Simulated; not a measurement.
# Se_i (6-fold void) in CdSe (F-43m), charge −2, part 2 of 2

Aim: the structure, spin and electronic states of Se_i (6-fold void) in CdSe (F-43m) with charge −2. The model is a cell of 54 host atoms with 1 Se put in.

Plane-wave PAW DFT, r2SCAN; relaxation and single points of a defect supercell at fixed charge in a uniform background.

So far: Starting point; Relaxing the atoms, r2SCAN.

### 3. Single point

Level of this step: plane-wave PAW DFT, r2SCAN; single point of a charged defect supercell on the structure relaxed with r2SCAN.

Defect states can disperse in a cell of this size, so the energy is taken again at a 2×2×2 shifted mesh, on the relaxed structure. This run also reports how far each state near the gap is spread.

The sampling is now a 2×2×2 shifted mesh.

qm2.point/input.yaml

```yaml
crystal:
  checkpoint: "../qm2.relax.run"
  host: checkpoint
total_charge: -2
basis:
  ecutwfc: 500
  xc_grid: 2
hamiltonian:
  xc: r2scan
kpoints:
  mp_grid: { grid: [2, 2, 2], shift: [0.5, 0.5, 0.5] }
scf:
  occupations: { method: fermi_dirac, width: 0.01 }
  max_iter: 100
output:
  forces: true
  eigenvalues: true
  charged_corrections:
    epsilon: 8.42
    static_epsilon: 12.2
    defect_position: [0.708333, 0.208333, 0.875]
  eigenstates: { localisation: true }
  populations: true
  band_densities: [{ bands: [v1, v1] }, { bands: [c1, c1] }]
  write_density: true
  write_potential: true
  volumetric_format: npy
checkpoint:
  read: "../qm2.relax.run"
  write: "../qm2.point.run"
  compress: false
  write_wavefunctions: false
  write_every: 100000
```

Command:

```
dft run input.yaml --threads 10 --pin off --max-ram 37683MiB --backend cuda --events-out ev --progress --plain --runs-dir out
```

Numbers of over 12 decimals in the logs are rounded to 6 here.

Output:

```text
[...]
crystal.checkpoint: the structure is that of <dir>, a `relax` run, at its step 15: its result, under r2scan at a charge of -2 e; 55 atoms read, 0 with a starting moment; crystal.structure_sha256 for this input is
[...]
GPU FFT provider: cuFFT
GPU libraries: cuBLAS 13.8.2, cuFFT 12.4.0, cuSOLVER 12.3.4
Crystal: 55 atoms, lattice volume = 1557.952 Å³
Basis set: ecut = 500 eV, 39597 PW (Γ), exchange–correlation on 192×192×192 points (8 copies of the dense FFT grid, shifted against one another)
Bands: 594, of which v1, the nominal top of the filled ones, is band 495 counted from 1 (494 counted from 0)
Symmetry: 1 space group operations
[...]
k-points: 4 of 8 (time reversal used)
[...]
Stability of the state it starts from, as read at its close in the unpolarized treatment: not read negative (Ritz values of 1 − χ₀K, real part plus size of imaginary part, from 0.97 to 1.3, by its mixing steps under no symmetry)
[...]
GPU buffer pool allocated for 884736 grid points (all kernels)
[...]
SCF iter   7: F=-376649.650697 eV  HF=-376649.650697 eV  |F-HF|=4.51e-8  |Δ(HF+E_count)|=   5.91e-8  Δρ=1.75e-6  dr2=5.59e-8  dr2_τ=3.06e-9  ethr=1.01e-11  ⟨swp⟩=10.8  Hψ=23571  notcnv=0
SCF 1 converged in 7 iterations: F = -376649.650697 eV  dr2 = 5.59e-8
[...]
SCF converged after 7 iterations
Free energy (F): -376649.650697 eV
[...]
Internal energy: -376649.650697 eV  (E = F + TS)
E sigma→0 (E₀):  -376649.650697 eV
Entropy (-TS):   -0.000000 eV (-0.000 meV/atom)
Fermi energy:    9.494831 eV
[...]
--- Forces (eV/Å), atoms counted from 1 ---
  atom   1  Cd    -0.02443492    -0.02957886    -0.02046570
  atom   2  Se     0.02402004     0.02046060     0.02465356
  [... 2 atoms left out ...]
  atom   5  Cd    -0.01802154    -0.02234079    -0.01099353
  atom   6  Se     0.00643646     0.04835362     0.01578432
  [... 30 atoms left out ...]
  atom  37  Cd    -0.01347825    -0.00894014    -0.01756532
  atom  38  Se     0.01395672     0.01859185     0.04151336
  [... 3 atoms left out ...]
  atom  42  Se    -0.00167162     0.01880861     0.00957488
  atom  43  Cd    -0.01257021    -0.00839837    -0.02322244
  [... 3 atoms left out ...]
  atom  47  Cd     0.00537014     0.01746334     0.00629693
  atom  48  Se     0.03475942     0.04975218     0.03998193
  [... 6 atoms left out ...]
  atom  55  Se    -0.07047020    -0.11917610    -0.05103448
  max |Σ_I F_I| component: 2.84e-3 eV/Å
--- Charged-cell corrections in eV (Makov–Payne, q = -2.000 e, ε = 8.420 of the electrons, 12.200 with the ions) ---
[...]
E_corr1          = +0.852167  (monopole, q²α_M/2εL)
  F Makov-Payne    = n/a  (the rows are of the electrons' constant alone; dft place-levels tells what screens the charge)
[...]
--- Band table (eV) ---
[...]
[... further k-points left out ...]
--- Löwdin populations: 55 sites ---
  site symbol       q [e]
     0     Cd     18.7816
     1     Se     17.1112
  [... 2 atoms left out ...]
     4     Cd     18.7798
     5     Se     17.0776
  [... 30 atoms left out ...]
    36     Cd     18.7778
    37     Se     17.1064
  [... 3 atoms left out ...]
    41     Se     17.0977
    42     Cd     18.7648
  [... 3 atoms left out ...]
    46     Cd     18.7678
    47     Se     16.6397
  [... 6 atoms left out ...]
    54     Se     16.6434
  spilling = 0.005036 (of n_electrons = 990.000000)
--- Band densities, each state counted as filled ---
  window                                       electrons  max residual (eV)  cut levels
  bands: [v1, v1]                               2.000000             1.8e-9           0
  bands: [c1, c1]                               2.000000             1.6e-4           0
```

Elapsed: 13 s, on 1 × NVIDIA H100 80GB HBM3 with 10 threads of AMD EPYC 7R13 (Zen 3), shared host; peak memory 4.1 GiB; 76 s of CPU time.

Under r2SCAN at a 2×2×2 shifted mesh the largest force component on this structure is 0.12 eV/Å, so it isn't at rest in these settings.

From eigenstates.tsv, first k-point; energies on the run's zero. The participation number counts the atoms that a state is spread over, of 55; bands count from 0.

| spin | band | energy (eV) | occupation | participation | largest share on | share |
| --- | --- | --- | --- | --- | --- | --- |
| both | 489 | 6.650 | 2.00 | 32.5 | Se42 | 0.08 |
| both | 490 | 6.909 | 2.00 | 38.3 | Se38 | 0.05 |
| both | 491 | 6.925 | 2.00 | 38.0 | Se12 | 0.04 |
| both | 492 | 7.085 | 2.00 | 7.0 | Se48 | 0.31 |
| both | 493 | 7.301 | 2.00 | 5.1 | Se55 | 0.31 |
| both | 494 | 8.566 | 2.00 | 53.4 | Cd25 | 0.02 |
| both | 495 | 9.652 | 0.00 | 47.2 | Cd47 | 0.04 |
| both | 496 | 9.888 | 0.00 | 44.1 | Cd1 | 0.04 |
| both | 497 | 10.002 | 0.00 | 39.1 | Cd53 | 0.05 |
| both | 498 | 10.046 | 0.00 | 38.9 | Cd15 | 0.05 |
| both | 499 | 10.071 | 0.00 | 42.1 | Cd33 | 0.05 |

Under r2SCAN at the first k-point of a 2×2×2 shifted mesh, the highest filled state is spread over 53 of 55 atoms, and the lowest empty one, 1.09 eV above it, is spread over 47 of 55 atoms.

Valence electrons by atom (Löwdin), nearest atoms first, with the excess over far atoms of the same element, which can also hold differences between inequivalent host sites (the log counts sites from 0):

| atom | distance from the centre (Å) | electrons | excess |
| --- | --- | --- | --- |
| Se55 | 1.34 | 16.643 | -0.464 |
| Cd43 | 2.51 | 18.765 | -0.017 |
| Se42 | 2.62 | 17.098 | -0.010 |
| Cd37 | 2.70 | 18.778 | -0.004 |
| Cd47 | 2.72 | 18.768 | -0.014 |
| Se38 | 2.77 | 17.106 | -0.001 |
| Se48 | 3.60 | 16.640 | -0.468 |
| Cd5 | 3.89 | 18.780 | -0.002 |

Smooth density of the highest filled band in the bc plane at fractional x = 0.708, through the centre, with atoms of Se and Cd within 0.45 Å of it.

Ten even steps from '0' (0.12 × 1e-3 Å⁻³) to '9' (7.16 × 1e-3 Å⁻³), each cell a mean:
```
1221000001111210000012111122100001211
1221100000001111000001221122100001121
1111000011011000000000111111000000000
1331000012333200110000000012100000000
2677410001335520123100000147741000000
0365530000012320013210000036774100100
0035530001000000001110001003675100111
0001210011100000000000001111122100000
1111000012111010000000001222111000101
1111110112221111000000001222321111111
0001111111111000000000000011222111100
1232100111000121000000000111001111100
2798620011101488630001000378731012110
1498962012210288893111210269994112221
1137973112221026895112332125897201122
1101231001011100232111111211243100111
0121000001111011000001211122100000111
0121100001110011100001221123210000010
0111111000000000000000011111110000000
3432001110001232000000000121000000001
5777300122112699620011001599730011101
2579820123211376972012211378993012221
1136630012221135883112321125895102222
1110110012111111231012111111232101111
```
Columns run along b (13.0 Å), rows up along c (13.0 Å). Atoms in or near the plane, at fractional coordinates: Se at (0.08, 0.42), Se at (0.07, 0.76), Se at (0.40, 0.09), Cd at (0.33, 0.33), Se at (0.42, 0.41), Cd at (0.65, 0.99), Se at (0.74, 0.08), Se at (0.75, 0.41).

Smooth density of the lowest empty band in the bc plane at fractional x = 0.708, through the centre, with atoms of Se and Cd within 0.45 Å of it.

Ten even steps from '0' (0.14 × 1e-3 Å⁻³) to '9' (9.66 × 1e-3 Å⁻³), each cell a mean:
```
0110000000000110000123211011000012210
1121111100000100000013431122100001232
1000111221001000000011222111000000111
0011101244224300110000000000000000000
1457731123226950133100000255421000000
1355982001003872023200100158553101110
0024662001100221001100010014543111221
0000110012110000000000001000111112211
0111000123211110000000000111000013321
1121101123432211000000001111111112332
1000000112221100000000000000111111111
0111000000000011100000000000000000000
1466620000000256631000000134320001100
1365651001100266562001100144442001110
0134431011110024541001211024442000111
0001110011000000110011100001221000000
0111000123210010000012210011000000100
0111000012321111000012221111000000000
0010000011111000000001111000000000000
0121000000000011000000000001100000000
3334200011101345420000001234531000001
2555410011111354551001100254452001111
0134310011111135541012210024542001111
0000000011101101210012110001221001100
```
Columns run along b (13.0 Å), rows up along c (13.0 Å). Atoms in or near the plane, at fractional coordinates: Se at (0.08, 0.42), Se at (0.07, 0.76), Se at (0.40, 0.09), Cd at (0.33, 0.33), Se at (0.42, 0.41), Cd at (0.65, 0.99), Se at (0.74, 0.08), Se at (0.75, 0.41).

Valence density in the bc plane at fractional x = 0.708, through the centre, with atoms of Se and Cd within 0.45 Å of it. It is the smooth field of the valence electrons, not physical close to the nuclei.

Ten steps, logarithmic in the rise over the least value, from '0' (0.01 × 1e0 e/Å³) to '9' (9.62 × 1e0 e/Å³), each cell a mean:
```
8631111124676421111124799852111112589
6531000122333211100001367752100001246
3322100123443211111100123332110000012
3443211124565422233221012333321000012
4677532113577533334432112356643210012
3589853212345533234443212347975321222
3356754323333332112333332234675433455
7533333335675321001122356543344333689
9742111124788631000001257874222112479
7642100012466531000000135775310001136
3332100000123332100000012343210000012
3443210000112343310000012333321000012
3567532100113467642100012456542110012
3479854221222468974321112358974322222
4346754334554346765333443346775433566
7533333335898633343334688633444334699
8632111123799852111123589863222212478
5431000001357652100001257753110001134
3332100000123332100000123332100000122
4543210000123443210000012343211000123
5787432111123577532100013467542100123
4688643233323579853211122469964222222
3345543357754356754334553346764334565
7422222247886323333335898533343334799
```
Columns run along b (13.0 Å), rows up along c (13.0 Å). Atoms in or near the plane, at fractional coordinates: Se at (0.08, 0.42), Se at (0.07, 0.76), Se at (0.40, 0.09), Cd at (0.33, 0.33), Se at (0.42, 0.41), Cd at (0.65, 0.99), Se at (0.74, 0.08), Se at (0.75, 0.41).

### 4. Outcome

| Property | Result |
| --- | --- |
| charge | −2 |
| total moment | none, the run has no spin polarisation |
| energy gained in the first finished relaxation of this state as set up | 3.78 eV, from the start as set up |
| largest displacement from the places given at the start | 1.34 Å |
| neighbours of Se55 | Se 2.38, Cd 2.60, Cd 2.67, Cd 3.16, Se 3.34, Se 3.60, Se 3.62 Å |
| highest filled state at the first k-point | spread over 53 of 55 atoms |
| lowest empty state at the first k-point | 1.09 eV above it, spread over 47 of 55 atoms |

**Reading.** At charge −2 the cell relaxes by 3.78 eV from its start (a figure that depends in part on that start) in its first finished relaxation; after the last one (r2SCAN) atoms stand up to 1.34 Å from the places given at the start; at the first k-point the highest filled state is spread over 53 of 55 atoms and the lowest empty one lies 1.09 eV above it. The energy fell by 3.775 eV from the randomly displaced start; against the sites as typed, Se55 ends farthest off, by 1.34 Å, once the mean shift is taken out. Se55 ends 1.34 Å from where it was put, so the defect's name tells the start alone. Keep in mind: r2SCAN makes the gap too small and tends to spread out bound carriers; spin–orbit coupling, which can matter with heavy atoms, is left out; force components of up to 0.12 eV/Å remain in a run at the final settings.

[Logs are printed without paths, hosts, clocks, repeated set-up lines and the standing remarks that a program may print on its own settings, such as how far it seeks lower states.]

[Hosts, paths, dates, database ids (printed as entryN), source tags and the programs' standing remarks are cut or masked in the printed files.]

[A defect's name tells the site on which it was built; relaxed atoms can leave that site.]

[For some hosts the program warned that the k-mesh of the response run may be too coarse for force constants and the static dielectric constant; such warnings are not shown here.]
